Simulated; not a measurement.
# Scatterers in a linear C chain, part 2 of 3

Aim: how strongly do single defects scatter electrons in this chain?

DFT PBE, plane waves, PAW; relaxation of a chain's period (the session's first sound run).

So far. Step 2 (Relaxation of atoms and period): The cell's length comes to 1.283 Å with no moment. Step 3 (The perfect wire): At the computed energy nearest the Fermi level there are 2 channels a spin, and the thermal average gives 2.00 G₀.

**4. Relaxation of the scattering region**

This step: DFT PBE, plane waves, PAW; relaxation of a junction in a chain, ends held.

System of this step: linear C chain, one C replaced by Cu. The cell holds 16 atoms: 15 C and 1 Cu. Its edges and angles: a = 7.500 Å, b = 7.500 Å, c = 21.528 Å, α = 90.0°, β = 90.0°, γ = 90.0°. Regions: held atoms, 7 atoms (7 C); free atoms, 9 atoms (8 C and 1 Cu). Vacuum lies along a and b. The structure's axis is c.

9 atoms at the defect are free to relax, while 7 stay where the perfect chain has them, so that the ends still repeat as a lead.

Input file input.yaml:

```yaml
crystal:
  lattice:
    - [7.5, 0.0, 0.0]
    - [0.0, 7.5, 0.0]
    - [0.0, 0.0, 21.5282488107]
  atoms:
    - { symbol: C, position: [0.5, 0.5, 0.0] }
    - { symbol: C, position: [0.5, 0.5, 0.059573612] }
    - { symbol: C, position: [0.5, 0.5, 0.119147225] }
    - { symbol: C, position: [0.5, 0.5, 0.178720837] }
    - { symbol: C, position: [0.5, 0.5, 0.23829445] }
    - { symbol: C, position: [0.5, 0.5, 0.297868062] }
    - { symbol: C, position: [0.5, 0.5, 0.357441675] }
    - { symbol: C, position: [0.5, 0.5, 0.417015287] }
    - { symbol: Cu, position: [0.5, 0.5, 0.5] }
    - { symbol: C, position: [0.5, 0.5, 0.582984713] }
    - { symbol: C, position: [0.5, 0.5, 0.642558325] }
    - { symbol: C, position: [0.5, 0.5, 0.702131938] }
    - { symbol: C, position: [0.5, 0.5, 0.76170555] }
    - { symbol: C, position: [0.5, 0.5, 0.821279163] }
    - { symbol: C, position: [0.5, 0.5, 0.880852775] }
    - { symbol: C, position: [0.5, 0.5, 0.940426388] }
kpoints:
  mp_grid: { grid: [1, 1, 3] }
scf:
  occupations: { method: fermi_dirac, width: 0.05 }
hamiltonian:
  xc: pbe
relax:
  constraints: [{ sites: [0, 1, 2, 3, 13, 14, 15] }]
  f_tol: 0.03
  max_steps: 40
```

The run is started by

```bash
$ dft run input.yaml --threads 4 --pin off --max-ram 8192MiB --backend cpu --events-out ev --progress --plain --runs-dir out
```

Numbers of over 12 decimals in the logs are rounded to 6 here.

Log:

```text
[...]
Crystal: 16 atoms, lattice volume = 1210.964 Å³
Basis set: ecut = 420 eV, 23647 PW (Γ), exchange–correlation on 108×108×288 points (8 copies of the dense FFT grid, shifted against one another)
Bands: 56, of which v1, the nominal top of the filled ones, is band 40 counted from 1 (39 counted from 0)
Symmetry: 16 space group operations
[...]
k-points: 2 of 3
[...]
SCF iter   1: F=—  HF=-10372.011692 eV  |F-HF|=—  |Δ(HF+E_count)|=         —  Δρ=4.33e-3  dr2=5.06e-1  ethr=1.77e-3  ⟨swp⟩=7.0  Hψ=573  notcnv=0  defer=6
[...]
SCF iter   8: F=-10371.981371 eV  HF=-10371.981368 eV  |F-HF|=3.37e-6  |Δ(HF+E_count)|=   6.79e-5  Δρ=3.91e-5  dr2=1.93e-5  ethr=2.85e-8  ⟨swp⟩=3.5  Hψ=424  notcnv=0
SCF 1 converged in 8 iterations: F = -10371.981371 eV  dr2 = 1.93e-5
[...]
relax step   1: F+E_penalty+E_count = -10371.98137090 eV  Δ(F+E_penalty+E_count) = +0.000e0 eV  max|allowed force component| = 2.719e0 eV/Å  Δτ_max = 0.0000 Å  (8 SCF iters, dr2 threshold 2.25e-5 eV, accepted)
[...]
SCF iter   7: F=-10372.063846 eV  HF=-10372.063854 eV  |F-HF|=8.68e-6  |Δ(HF+E_count)|=   1.25e-5  Δρ=4.41e-5  dr2=2.08e-5  ethr=1.27e-7  ⟨swp⟩=3.0  Hψ=361  notcnv=0
SCF 2 converged in 7 iterations: F = -10372.063846 eV  dr2 = 2.08e-5
relax step   2: F+E_penalty+E_count = -10372.06384556 eV  Δ(F+E_penalty+E_count) = -8.247e-2 eV  max|allowed force component| = 9.782e-1 eV/Å  Δτ_max = 0.0100 Å  (7 SCF iters, dr2 threshold 1.00e-4 eV, accepted)
SCF iter   1: F=—  HF=-10372.086564 eV  |F-HF|=—  |Δ(HF+E_count)|=         —  Δρ=1.40e-3  dr2=4.76e-2  ethr=6.66e-4  ⟨swp⟩=4.0  Hψ=194  notcnv=0  defer=15
[...]
SCF iter   7: F=-10372.078559 eV  HF=-10372.078558 eV  |F-HF|=9.16e-7  |Δ(HF+E_count)|=   1.67e-5  Δρ=2.46e-5  dr2=6.43e-6  ethr=7.57e-8  ⟨swp⟩=4.0  Hψ=336  notcnv=0
SCF 3 converged in 7 iterations: F = -10372.078559 eV  dr2 = 6.43e-6
relax step   3: F+E_penalty+E_count = -10372.07855885 eV  Δ(F+E_penalty+E_count) = -1.471e-2 eV  max|allowed force component| = 8.508e-2 eV/Å  Δτ_max = 0.0056 Å  (7 SCF iters, dr2 threshold 5.98e-5 eV, accepted)
[...]
relax step   4: F+E_penalty+E_count = -10372.07862084 eV  Δ(F+E_penalty+E_count) = -6.199e-5 eV  max|allowed force component| = 3.226e-2 eV/Å  Δτ_max = 0.0011 Å  (8 SCF iters, accepted)
SCF iter   1: F=—  HF=-10372.078814 eV  |F-HF|=—  |Δ(HF+E_count)|=         —  Δρ=5.81e-5  dr2=5.76e-5  ethr=1.85e-6  ⟨swp⟩=3.0  Hψ=170  notcnv=0  defer=15
[...]
SCF iter   7: F=-10372.078628 eV  HF=-10372.078628 eV  |F-HF|=1.34e-9  |Δ(HF+E_count)|=   3.82e-8  Δρ=1.35e-6  dr2=2.65e-8  ethr=1.27e-10  ⟨swp⟩=4.0  Hψ=330  notcnv=0
SCF 5 converged in 7 iterations: F = -10372.078628 eV  dr2 = 2.65e-8
relax step   5: F+E_penalty+E_count = -10372.07862771 eV  Δ(F+E_penalty+E_count) = -6.877e-6 eV  max|allowed force component| = 6.223e-3 eV/Å  Δτ_max = 0.0004 Å  (7 SCF iters, accepted)
SCF converged after 7 iterations
Free energy (F): -10372.078628 eV
[...]
Internal energy: -10371.989056 eV  (E = F + TS)
E sigma→0 (E₀):  -10372.033842 eV
Entropy (-TS):   -0.089572 eV (-5.598 meV/atom)
Fermi energy:    -3.782929 eV
[...]
--- Forces (eV/Å), atoms counted from 1 ---
  atom   1  C      0.00000000     0.00000000     0.00000000
  atom   2  C      0.00000000     0.00000000    -0.40341146
  atom   3  C      0.00000000     0.00000000     0.88962237
  atom   4  C      0.00000000     0.00000000    -0.83097732
  atom   5  C      0.00000000     0.00000000    -0.00139411
  atom   6  C      0.00000000     0.00000000     0.00118250
  atom   7  C      0.00000000     0.00000000    -0.00622336
  atom   8  C      0.00000000     0.00000000    -0.00565256
  atom   9  Cu     0.00000000     0.00000000     0.00000000
  atom  10  C      0.00000000     0.00000000     0.00565256
  atom  11  C      0.00000000     0.00000000     0.00622336
  atom  12  C      0.00000000     0.00000000    -0.00118250
  atom  13  C      0.00000000     0.00000000     0.00139411
  atom  14  C      0.00000000     0.00000000     0.83097732
  atom  15  C      0.00000000     0.00000000    -0.88962237
  atom  16  C      0.00000000     0.00000000     0.40341146
  max |Σ_I F_I| component: 5.55e-17 eV/Å
--- Relaxed structure (5 steps of the walk, 5 accepted, 0 SCFs on fresh bases) ---
  F+E_penalty+E_count = -10372.07862771 eV   max|allowed force component| = 6.223e-3 eV/Å
  atoms:
    - { symbol: C, position: [0.5, 0.5, 0.0] }
    - { symbol: C, position: [0.5, 0.5, 0.059574] }
    - { symbol: C, position: [0.5, 0.5, 0.119147] }
    - { symbol: C, position: [0.5, 0.5, 0.178721] }
    - { symbol: C, position: [0.5, 0.5, 0.238729] }
    - { symbol: C, position: [0.5, 0.5, 0.297333] }
    - { symbol: C, position: [0.5, 0.5, 0.358102] }
    - { symbol: C, position: [0.5, 0.5, 0.416529] }
    - { symbol: Cu, position: [0.5, 0.5, 0.500000] }
    - { symbol: C, position: [0.5, 0.5, 0.583471] }
    - { symbol: C, position: [0.5, 0.5, 0.641898] }
    - { symbol: C, position: [0.5, 0.5, 0.702667] }
    - { symbol: C, position: [0.5, 0.5, 0.761271] }
    - { symbol: C, position: [0.5, 0.5, 0.821279] }
    - { symbol: C, position: [0.5, 0.5, 0.880853] }
    - { symbol: C, position: [0.5, 0.5, 0.940426388] }
```

Run time: 13 s. Hardware: 4 threads of Arm Neoverse V1, shared host; peak memory 1.2 GiB; 51 s of CPU time.

Relaxation path:

| step | energy less that of the first step (eV) | largest force component (eV/Å) |
| --- | --- | --- |
| 1 | 0.0000 | 2.7186 |
| 2 | -0.0825 | 0.9782 |
| 3 | -0.0972 | 0.0851 |
| 4 | -0.0973 | 0.0323 |
| 5 | -0.0973 | 0.0062 |

The run keeps the 16 symmetry operations that it works with, so distortions that break them were not tested.

The atoms that moved most (Å):

| atom | dx | dy | dz | length |
| --- | --- | --- | --- | --- |
| C11 | 0.000 | 0.000 | -0.014 | 0.014 |
| C7 | 0.000 | 0.000 | 0.014 | 0.014 |
| C6 | 0.000 | 0.000 | -0.012 | 0.012 |
| C12 | 0.000 | 0.000 | 0.012 | 0.012 |
| C8 | 0.000 | 0.000 | -0.010 | 0.010 |
| C10 | 0.000 | 0.000 | 0.010 | 0.010 |
| C13 | 0.000 | 0.000 | -0.009 | 0.009 |
| C5 | 0.000 | 0.000 | 0.009 | 0.009 |

This step gave:

```
energy at zero smearing : -10372.0338 eV
```

The largest force component on a free atom ends at 0.006 eV/Å, under the limit of 0.03. Cu ends nearest to C at 1.80 Å and C at 1.80 Å.

**5. Transmission between the leads, defect one C replaced by Cu**

This step: DFT PBE, plane waves, PAW; transmission of a junction in a chain.

The cell is now read as a scatterer between two semi-infinite leads, named by two sites one period apart. The scattering states in its self-consistent potential are matched to the leads' states at each energy. One point across is taken, as for a wire in vacuum.

Input file input.yaml:

```yaml
crystal:
  lattice:
    - [7.5, 0.0, 0.0]
    - [0.0, 7.5, 0.0]
    - [0.0, 0.0, 21.5282488107]
  atoms:
    - { symbol: C, position: [0.5, 0.5, 0.0] }
    - { symbol: C, position: [0.5, 0.5, 0.059573612] }
    - { symbol: C, position: [0.5, 0.5, 0.119147225] }
    - { symbol: C, position: [0.5, 0.5, 0.178720837] }
    - { symbol: C, position: [0.5, 0.5, 0.238728872] }
    - { symbol: C, position: [0.5, 0.5, 0.2973334092] }
    - { symbol: C, position: [0.5, 0.5, 0.3581019276] }
    - { symbol: C, position: [0.5, 0.5, 0.4165292513] }
    - { symbol: Cu, position: [0.5, 0.5, 0.5] }
    - { symbol: C, position: [0.5, 0.5, 0.5834707487] }
    - { symbol: C, position: [0.5, 0.5, 0.6418980724] }
    - { symbol: C, position: [0.5, 0.5, 0.7026665908] }
    - { symbol: C, position: [0.5, 0.5, 0.761271128] }
    - { symbol: C, position: [0.5, 0.5, 0.821279163] }
    - { symbol: C, position: [0.5, 0.5, 0.880852775] }
    - { symbol: C, position: [0.5, 0.5, 0.940426388] }
kpoints:
  mp_grid: { grid: [1, 1, 6] }
scf:
  occupations: { method: fermi_dirac, width: 0.05 }
hamiltonian:
  xc: pbe
output:
  transmission:
    e_range: [-2, 2]
    de: 0.035
    kmesh: [1, 1]
    reduced_basis: true
    leads: [[15, 0]]
  dos: { projected: true, e_range: [-4, 3] }
  write_potential: true
  write_density: true
  volumetric_format: npy
  elf: true
```

Log:

```text
[...]
Crystal: 16 atoms, lattice volume = 1210.964 Å³
Basis set: ecut = 420 eV, 23647 PW (Γ)
Bands: 56, of which v1, the nominal top of the filled ones, is band 40 counted from 1 (39 counted from 0)
Symmetry: 16 space group operations
[...]
k-points: 4 of 6
[...]
SCF iter   1: F=—  HF=-10372.131744 eV  |F-HF|=—  |Δ(HF+E_count)|=         —  Δρ=4.32e-3  dr2=5.16e-1  ethr=1.77e-3  ⟨swp⟩=7.0  Hψ=1144  notcnv=0  defer=18
[...]
SCF iter  13: F=-10372.097972 eV  HF=-10372.097972 eV  |F-HF|=1.16e-8  |Δ(HF+E_count)|=   7.35e-9  Δρ=1.19e-6  dr2=2.65e-8  ethr=1.27e-10  ⟨swp⟩=23.0  Hψ=1525  notcnv=0
SCF 1 converged in 13 iterations: F = -10372.097972 eV  dr2 = 2.65e-8
[...]
transmission: 27 of 162 steps passed
transmission: 54 of 162 steps passed
[...]
transmission: 162 of 162 steps passed
WARN: The output density's exchange-correlation potential varies sharply where the density is thin. Do not read a vacuum level from v_tot or v_xc, or from such a field of the output density. On a cell that repeats whose density bears no net charge and no dipole along the vacuum's axis use v_es (v_loc + v_h of the components); under efield.dipole_correction with no amplitude use v_es + v_field, which holds any externa [...]
SCF converged after 13 iterations
Free energy (F): -10372.097972 eV
[...]
Internal energy: -10372.031276 eV  (E = F + TS)
E sigma→0 (E₀):  -10372.064624 eV
Entropy (-TS):   -0.066696 eV (-4.168 meV/atom)
Fermi energy:    -3.789853 eV
[...]
--- Band table (eV) ---
  k-point 0: bands = [... 36 lower, -5.1951, -5.0233, -5.0233, -3.4990, -3.4990, -2.4235, -2.4235, -0.5109, ... 12 higher]
  k-point 1: bands = [... 36 lower, -5.1951, -4.9025, -4.9025, -3.5852, -3.5852, -2.3323, -2.3323, -0.6643, ... 12 higher]
  k-point 2: bands = [... 36 lower, -5.1951, -4.7044, -4.7044, -3.7572, -3.7572, -2.1498, -2.1498, -0.9144, ... 12 higher]
  k-point 3: bands = [... 36 lower, -5.1951, -4.6030, -4.6030, -3.8529, -3.8529, -2.0495, -2.0495, -1.0368, ... 12 higher]
--- Transmission ---
  basis      : 497 plane waves across, 27 finite elements along
  points     : 1, standing for a mesh of 1 x 1
[...]
crystal 0  : C1, at the sites [15, 0], period 1.2825 Å, over 11.54 Å; its Hamiltonian steps by up to 26.3 meV: too much for a lead, lay more layers or, if its atoms are ordered, name the step of that order
[...]
filled         : 138.5 meV over the level at which it is neutral
    channels       : 2.000000e0 a spin
[...]
junction   : crystal 0 to crystal 0, 0.11 to 20.36 Å
    transmission   : 3.745365e-1 a spin
    error estimate : 7.429325e-5 a spin from the reduction of the transverse basis, at the most 1.145516e-4 at -1.965000 eV
    conductance    : 5.1472e13 S/m² at 300 K (5.1455e13 on every other energy)
    error estimate : 0.0 % from the energy spacing and 0.0 % from band edges of the leads and from resonances (wavevectors taken as independent; lower de), 0.0 % from the reduction of the transverse basis, 3.3 % from the steps of its leads' Hamiltonians or their offsets (lay more layers), 9.3 % from the distance to neutral
    resistance     : 1.5798e-2 Ω µm² beyond half of each lead's own
```

Wall time 22 s (4 threads); peak memory 1.8 GiB; 78 s of CPU time.

Numbers from this step:

```
energy at zero smearing                                      : -10372.0646 eV
transmission at the energy nearest the Fermi level, one spin : 0.3745
step of the lead's Hamiltonian                               : 26.3 meV
conductance of the junction                                  : 0.3737 G₀
```

Transmission, one spin against energy, zero at the Fermi level:

| energy (eV) | transmission, one spin |
| --- | --- |
| -2.000 | 1.38 |
| -1.790 | 1.18 |
| -1.615 | 1.05 |
| -1.405 | 0.918 |
| -1.195 | 0.811 |
| -0.985 | 0.717 |
| -0.810 | 0.643 |
| -0.600 | 0.560 |
| -0.390 | 0.485 |
| -0.215 | 0.430 |
| -0.005 | 0.375 |
| 0.205 | 0.331 |
| 0.415 | 0.300 |
| 0.590 | 0.282 |
| 0.800 | 0.269 |
| 1.010 | 0.264 |
| 1.185 | 0.267 |
| 1.395 | 0.277 |
| 1.605 | 0.296 |
| 1.815 | 0.322 |

The open channels of the lead, one spin stays at 2 for energy from -2 to 1.99 eV.

Projected DOS an atom over height of the atomic layer and energy from the Fermi level. Layers: C C C C C C C C Cu C C C C C C C (hydrogen named only where alone); broadened by a Gaussian of 0.15 eV, since few k-points sample the long cell.

Values in states/eV, 22 rows by 16 columns, each cell a mean:
```
0.7 0.0 0.5 0.3 0.3 0.5 0.1 0.6 0.1 0.6 0.1 0.5 0.3 0.3 0.5 0.0
0.1 0.0 0.1 0.0 0.0 0.1 0.0 0.1 0.0 0.1 0.0 0.1 0.0 0.0 0.1 0.0
0.0 0.0 0.0 0.0 0.0 0.0 0.0 0.0 0.0 0.0 0.0 0.0 0.0 0.0 0.0 0.0
0.0 0.0 0.0 0.0 0.0 0.0 0.0 0.0 0.0 0.0 0.0 0.0 0.0 0.0 0.0 0.0
0.0 0.4 0.0 0.4 0.0 0.4 0.1 0.4 0.2 0.4 0.1 0.4 0.0 0.4 0.0 0.4
0.0 0.9 0.0 0.9 0.1 0.8 0.1 0.9 0.3 0.9 0.1 0.8 0.1 0.9 0.0 0.9
0.0 0.5 0.0 0.5 0.0 0.4 0.0 0.5 0.1 0.5 0.0 0.4 0.0 0.5 0.0 0.5
0.0 0.0 0.0 0.0 0.0 0.0 0.0 0.0 0.0 0.0 0.0 0.0 0.0 0.0 0.0 0.0
0.1 0.0 0.1 0.0 0.1 0.1 0.1 0.1 0.2 0.1 0.1 0.1 0.1 0.0 0.1 0.0
0.6 0.0 0.6 0.1 0.5 0.2 0.4 0.6 0.7 0.6 0.4 0.2 0.5 0.1 0.6 0.0
0.6 0.1 0.6 0.2 0.5 0.3 0.3 0.7 1.3 0.7 0.3 0.3 0.5 0.2 0.6 0.1
0.2 0.0 0.2 0.1 0.1 0.1 0.1 0.5 4.7 0.5 0.1 0.1 0.1 0.1 0.2 0.0
0.0 0.2 0.1 0.1 0.2 0.0 0.3 0.2 9.2 0.2 0.3 0.0 0.2 0.1 0.1 0.2
0.1 0.5 0.2 0.3 0.4 0.1 0.6 0.3 9.5 0.3 0.6 0.1 0.4 0.3 0.2 0.5
0.1 0.4 0.2 0.2 0.4 0.1 0.5 0.4 2.0 0.4 0.5 0.1 0.4 0.2 0.2 0.4
0.2 0.2 0.2 0.2 0.2 0.2 0.3 0.2 1.6 0.2 0.3 0.2 0.2 0.2 0.2 0.2
0.3 0.3 0.3 0.3 0.2 0.3 0.3 0.3 2.7 0.3 0.3 0.3 0.2 0.3 0.3 0.3
0.2 0.2 0.2 0.2 0.3 0.2 0.3 0.4 2.1 0.4 0.3 0.2 0.3 0.2 0.2 0.2
0.6 0.2 0.2 0.7 0.3 0.1 0.7 0.7 1.4 0.7 0.7 0.1 0.3 0.7 0.2 0.2
0.5 0.2 0.1 0.6 0.2 0.1 0.6 0.7 1.3 0.7 0.6 0.1 0.2 0.6 0.1 0.2
0.1 0.2 0.3 0.2 0.1 0.2 0.4 1.3 0.3 1.3 0.4 0.2 0.1 0.2 0.3 0.2
0.0 0.8 1.4 0.5 0.1 1.1 1.5 3.4 0.5 3.4 1.5 1.1 0.1 0.5 1.4 0.8
```
Columns: height of the atomic layer (Å) from 0 to 20.2 (not evenly spaced); rows upwards: energy from the Fermi level (eV) from -3.98 to 1.47.

ELF in the ca plane at fractional y = 0.500, with atoms of C and Cu within 0.2 Å of it. It is the smooth field of the valence electrons, not physical close to the nuclei.

Ten even steps from '0' (0.00) to '9' (0.88), each cell a mean:
```
00000000000000000000000000000000000000000000
00000000000000000000000000000000000000000000
00000000000000000000000000000000000000000000
00000000000000000000000000000000000000000000
00000000000000000111111111111111100000000000
22222221222221112322222111122222321112222212
55555544555554445655553222235555654445555544
87788778778877777887784222248878877777887787
97589669858966985896694244249769858966985897
95179239616923970693394388349339607932961693
96379459737944982795594266249549727954973795
98789778878977887897894222249879878877987897
66667666667766666776774222247767766666776666
33333333334433233443442211124434433233443333
11111111111110011111111111111111111001111111
00000000000000000000000000000000000000000000
00000000000000000000000000000000000000000000
00000000000000000000000000000000000000000000
00000000000000000000000000000000000000000000
00000000000000000000000000000000000000000000
```
Columns run along c (16.0 Å, from fractional 0.09 to 0.83 of the cell), rows up along a (7.5 Å). Atoms in or near the plane, at fractional coordinates: C at (0.12, 0.50), C at (0.18, 0.50), C at (0.24, 0.50), C at (0.30, 0.50), C at (0.36, 0.50), C at (0.42, 0.50), Cu at (0.50, 0.50), C at (0.58, 0.50), C at (0.64, 0.50), C at (0.70, 0.50), C at (0.76, 0.50), C at (0.82, 0.50).

Electrostatic potential energy in the ca plane at fractional y = 0.500, with atoms of C and Cu within 0.2 Å of it. With pseudopotentials it is smooth inside the atoms' cores, unlike the true potential.

Ten even steps from '0' (-67 eV) to '9' (2 eV), each cell a mean:
```
99999999999999999999999999999999999999999999
99999999999999999999999999999999999999999999
99999999999999999999999999999999999999999999
99999999999999999999999999999999999999999999
99999999999999999999999999999999999999999999
99999999999999999999999999999999999999999999
99999999999999999999999999999999999999999999
98889889888988988898899877899889888988988898
75356346535633653564378522587446535643653564
31013003101300310130047211274003101300310130
52034015302411530241157311375114203511430251
87678678767877876787789754788778767876876787
99999999999999999999999988999999999999999999
99999999999999999999999999999999999999999999
99999999999999999999999999999999999999999999
99999999999999999999999999999999999999999999
99999999999999999999999999999999999999999999
99999999999999999999999999999999999999999999
99999999999999999999999999999999999999999999
99999999999999999999999999999999999999999999
```
Columns run along c (16.0 Å, from fractional 0.09 to 0.83 of the cell; values clipped at the 3rd and 97th percentile), rows up along a (7.5 Å). Atoms in or near the plane, at fractional coordinates: C at (0.12, 0.50), C at (0.18, 0.50), C at (0.24, 0.50), C at (0.30, 0.50), C at (0.36, 0.50), C at (0.42, 0.50), Cu at (0.50, 0.50), C at (0.58, 0.50), C at (0.64, 0.50), C at (0.70, 0.50), C at (0.76, 0.50), C at (0.82, 0.50).

Valence density in the ca plane at fractional y = 0.500, with atoms of C and Cu within 0.2 Å of it. It is the smooth field of the valence electrons, not physical close to the nuclei.

Ten steps, logarithmic in the rise over the least value, from '0' (0 e/Å³) to '9' (42 e/Å³), each cell a mean:
```
00000000000000000000000000000000000000000000
00000000000000000000000000000000000000000000
00000000000000000000000000000000000000000000
00000000000000000000000000000000000000000000
00000000000000000000000000000000000000000000
00000000000000000000000000000000000000000000
00000000000000000000000000000000000000000000
11111111111111111111111122111111111111111111
33333333333332223332222466422223332223333333
43334334334433333443332699623334433333443343
33333333333333333333332588523333333333333333
22222222222222222222211244211222222222222222
00000000000000000000000011000000000000000000
00000000000000000000000000000000000000000000
00000000000000000000000000000000000000000000
00000000000000000000000000000000000000000000
00000000000000000000000000000000000000000000
00000000000000000000000000000000000000000000
00000000000000000000000000000000000000000000
00000000000000000000000000000000000000000000
```
Columns run along c (16.0 Å, from fractional 0.09 to 0.83 of the cell), rows up along a (7.5 Å). Atoms in or near the plane, at fractional coordinates: C at (0.12, 0.50), C at (0.18, 0.50), C at (0.24, 0.50), C at (0.30, 0.50), C at (0.36, 0.50), C at (0.42, 0.50), Cu at (0.50, 0.50), C at (0.58, 0.50), C at (0.64, 0.50), C at (0.70, 0.50), C at (0.76, 0.50), C at (0.82, 0.50).

By hand: the program gives 5.1472 × 10^13 S/m² over the cell's cross-section of 56.25 Å² = 5.625 × 10^-19 m², so one cell conducts 2.895 × 10^-5 S. Divided by G0 = 2e²/h = 7.748 × 10^-5 S this is 0.374 G0, a resistance of 34.5 kΩ.

The conductance is 0.374 G₀, with 2 channels a spin open in the lead. The lead's Hamiltonian steps by 26.3 meV, which the program calls too much for a lead. The largest term of the program's error estimate is 9 %.

[end of part 2 of 3]

[Logs are printed without paths, hosts, clocks, repeated set-up lines and the standing remarks that a program may print on its own settings, such as how far it seeks lower states.]

[Hosts, paths, dates, database ids (printed as entryN), source tags and the programs' standing remarks are cut or masked in the printed files.]
